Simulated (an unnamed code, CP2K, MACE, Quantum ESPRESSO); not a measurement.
**How stiff is CdSe/MgSe superlattice along [111] (30 atoms)? Programs compared**

Aim: pressure against volume for CdSe/MgSe superlattice along [111] (30 atoms), with plane waves as the reference.

Results are calculated, not measured.

### Step 1. Set-up

The cell holds 30 atoms (9 Cd, 15 Se and 6 Mg), with edges of 4.23, 4.23 and 52.10 Å. Recipe: zinc-blende lattice with in-plane constant 5.9835 Å; 3 periods of CdSe and 2 of MgSe along [111], 1 x 1 in-plane cells; the two parts stretched along z by 1.0267 and 0.9736; no plane holds both Cd and Mg; every coordinate displaced by a Gaussian of 0.07 Å. Then the atoms were relaxed with MACE MP-0b3 medium in the fixed cell. Regions: CdSe, 18 atoms; MgSe, 12 atoms.

Bonds by pair of elements; cutoffs follow the first minimum of g(r), held within bounds set by covalent radii, and pairs that aren't listed don't count as bonded:

| pair A-B | cutoff (Å) | bonds | mean length (Å) | spread (Å) | shortest (Å) | B about A | A about B |
| --- | --- | --- | --- | --- | --- | --- | --- |
| Se-Cd | 3.09 | 36 | 2.62 | 0.006 | 2.61 | 2.4 | 4 |
| Se-Mg | 3.05 | 24 | 2.56 | 0.011 | 2.54 | 1.6 | 4 |

### Step 2. The reference input

Quantum ESPRESSO 7.5: Kohn-Sham DFT, PBE, SSSP efficiency 1.3.0 pseudopotentials, plane waves. Its input, pw.in, for the unchanged cell:

```
&control
  calculation = 'scf'
  pseudo_dir = './pseudo'
  outdir = './tmp'
  disk_io = 'none'
  tprnfor = .true.
  tstress = .true.
/
&system
  ibrav = 0
  nat = 30
  ntyp = 3
  ecutwfc = 60
  ecutrho = 480
  nosym = .true.
  occupations = 'smearing'
  smearing = 'fd'
  degauss = 0.003675
/
&electrons
  conv_thr = 1.5e-07
  electron_maxstep = 100
  mixing_beta = 0.2
  mixing_mode = 'local-TF'
  diagonalization = 'david'
/
ATOMIC_SPECIES
Cd 112.414 Cd.upf
Se 78.971 Se.upf
Mg 24.305 Mg.upf
CELL_PARAMETERS angstrom
4.23097 0.00000 0.00000
-2.11549 3.66413 0.00000
0.00000 0.00000 52.10156
ATOMIC_POSITIONS crystal
Cd 0.98869 0.00460 0.99904
Se 0.99547 0.00103 0.04952
Cd 0.32884 0.66803 0.06769
Se 0.32748 0.68225 0.11807
[... 24 atom lines left out ...]
Mg 0.65408 0.32897 0.93207
Se 0.65529 0.33759 0.98122
K_POINTS automatic
2 2 1 0 0 0
```

```console
$ OMP_NUM_THREADS=1 mpirun -np 4 pw.x -in pw.in -nk 2 > output.txt
```

Elapsed: 17 min, on 4 MPI ranks of Arm Neoverse V2, shared host; peak memory 5.3 GiB; 69 min of CPU time.

It converged with an r.m.s. force component of 0.13 eV/Å and a pressure of 5.0 GPa.

### Step 3. Programs and settings

Every level solves the same cells as single points. CPU time is summed over a level's finished runs, on a host shared with the other runs, so it is rough; the force column is the median over cells of the r.m.s. difference of force components from the reference.

```
                level                        basis or training data  k-points  runs finished  CPU time  peak memory (GiB)  force difference (meV/Å)
              QE, PBE       plane waves, SSSP efficiency, 60/480 Ry     2×2×1         3 of 3     3.5 h                5.4                 reference
CP2K double zeta, PBE         DZVP-UZH, GTH-PBE potentials, 1200 Ry     2×2×1         3 of 3         -                  -                       148
CP2K triple zeta, PBE         TZVP-UZH, GTH-PBE potentials, 1200 Ry     2×2×1         3 of 3         -                  -                       147
CP2K double zeta, LDA  DZVP-MOLOPT-SR, GTH-PADE potentials, 1200 Ry     2×2×1         3 of 3         -                  -                        44
    MACE MP-0b2 small            trained on PBE(+U) plane-wave data         -         3 of 3         -                  -                       120
   MACE MP-0b3 medium            trained on PBE(+U) plane-wave data         -         3 of 3         -                  -                       128
```

The reference's own r.m.s. force component runs from 117 to 143 meV/Å over these cells. MACE MP-0b3 medium relaxed the atoms, so in the cells that it relaxed its own forces are small, and its entry isn't an independent test there.

### Step 4. Pressure against volume

The cell is scaled evenly with fractional positions held. The unchanged volume is 26.924 Å³ an atom. Pressures in GPa:

| level | -3 % | 0 | +3 % |
| --- | --- | --- | --- |
| QE, PBE | 6.94 | 4.96 | 3.20 |
| CP2K double zeta, PBE | 7.98 | 5.85 | 4.03 |
| CP2K triple zeta, PBE | 7.88 | 5.76 | 3.94 |
| CP2K double zeta, LDA | 3.61 | 1.78 | 0.22 |
| MACE MP-0b2 small | 5.36 | 3.41 | 1.77 |
| MACE MP-0b3 medium | 4.99 | 3.15 | 1.58 |

Energy less that of the unchanged cell at the same level, in meV an atom:

| level | -3 % | +3 % |
| --- | --- | --- |
| QE, PBE | 30.01 | -20.49 |
| CP2K double zeta, PBE | 33.91 | -24.79 |
| CP2K triple zeta, PBE | 33.42 | -24.34 |
| CP2K double zeta, LDA | 13.34 | -4.92 |
| MACE MP-0b2 small | 21.99 | -12.95 |
| MACE MP-0b3 medium | 20.42 | -11.83 |

### Step 5. Moduli

From the three volumes nearest the unchanged one: B from the slope of pressure against ln V and from the curvature of the energy, the pressure that the slope of the energy implies, and the volume change at which the printed pressure crosses zero (a dash if it doesn't within the range).

| level | B from pressures (GPa) | B from energies (GPa) | printed pressure (GPa) | pressure from energies (GPa) | zero pressure at (%) |
| --- | --- | --- | --- | --- | --- |
| QE, PBE | 62.3 | 62.9 | 4.96 | 5.01 | - |
| CP2K double zeta, PBE | 65.9 | 60.3 | 5.85 | 5.82 | - |
| CP2K triple zeta, PBE | 65.6 | 60.1 | 5.76 | 5.73 | - |
| CP2K double zeta, LDA | 56.5 | 55.7 | 1.78 | 1.81 | - |
| MACE MP-0b2 small | 59.9 | 59.7 | 3.41 | 3.46 | - |
| MACE MP-0b3 medium | 56.9 | 56.8 | 3.15 | 3.20 | - |

As a check by hand on the reference: from -3 to +3 % the pressure falls by 3.74 GPa while ln V grows by 0.0600, a ratio of 62.3 GPa.

Gap between the highest filled and the lowest empty level on the runs' k-points, in eV:

| level | -3 % | 0 | +3 % |
| --- | --- | --- | --- |
| QE, PBE | 0.66 | 0.61 | 0.57 |

### Step 6. What came out

The plane-wave reference (PBE) gives a bulk modulus of 62.3 GPa from its pressures, at a volume where its pressure is 4.96 GPa, and the pressure stays positive over the whole range. Other programs at PBE: CP2K double zeta, PBE 65.9 GPa (+6 %) and CP2K triple zeta, PBE 65.6 GPa (+5 %); their pressures lie +0.80 to +0.90 GPa from the reference's. Other functionals: CP2K double zeta, LDA 56.5 GPa (-9 %); its pressure lies -3.18 GPa from the reference's.

Learned potentials: MACE MP-0b2 small 59.9 GPa (-4 %) and MACE MP-0b3 medium 56.9 GPa (-9 %); their pressures lie -1.80 to -1.54 GPa from the reference's. The moduli are read at one volume but at unlike pressures, and a cell under tension is as a rule softer than one under compression. All slopes lie within 9 % of the reference's, while the pressures at one volume spread over 4.1 GPa, so the levels would settle at unlike volumes. Moduli from the energies run from 56 to 63 GPa, within 10 % of those from pressures. The reference's gap falls as the cell grows, from 0.66 eV at -3 % to 0.57 eV at +3 %.

Caveats: Atoms are held in fractional coordinates, so these moduli are upper bounds to relaxed ones. Three points at finite strain give rough moduli, at the given volume rather than at zero pressure. Pressures at a fixed plane-wave cutoff or in a small atom-centred basis hold some basis error. The cell is under 6 Å thick along two periodic directions, so every atom has periodic images of itself close by, which move with it. The reference isn't exact: its cutoffs and mesh weren't converged further here. The learned potentials mimic data converged in k, so the sampling error of the reference's coarse mesh counts against them here, while programs on the same mesh share it. Spin–orbit coupling is left out. Where levels are smeared, the DFT runs use Fermi–Dirac occupations at 580 K (0.05 eV), and energies are free energies.

[Logs are printed without paths, hosts, clocks, repeated set-up lines and the standing remarks that a program may print on its own settings, such as how far it seeks lower states.]

[Hosts, paths, dates, database ids (printed as entryN), source tags and the programs' standing remarks are cut or masked in the printed files.]
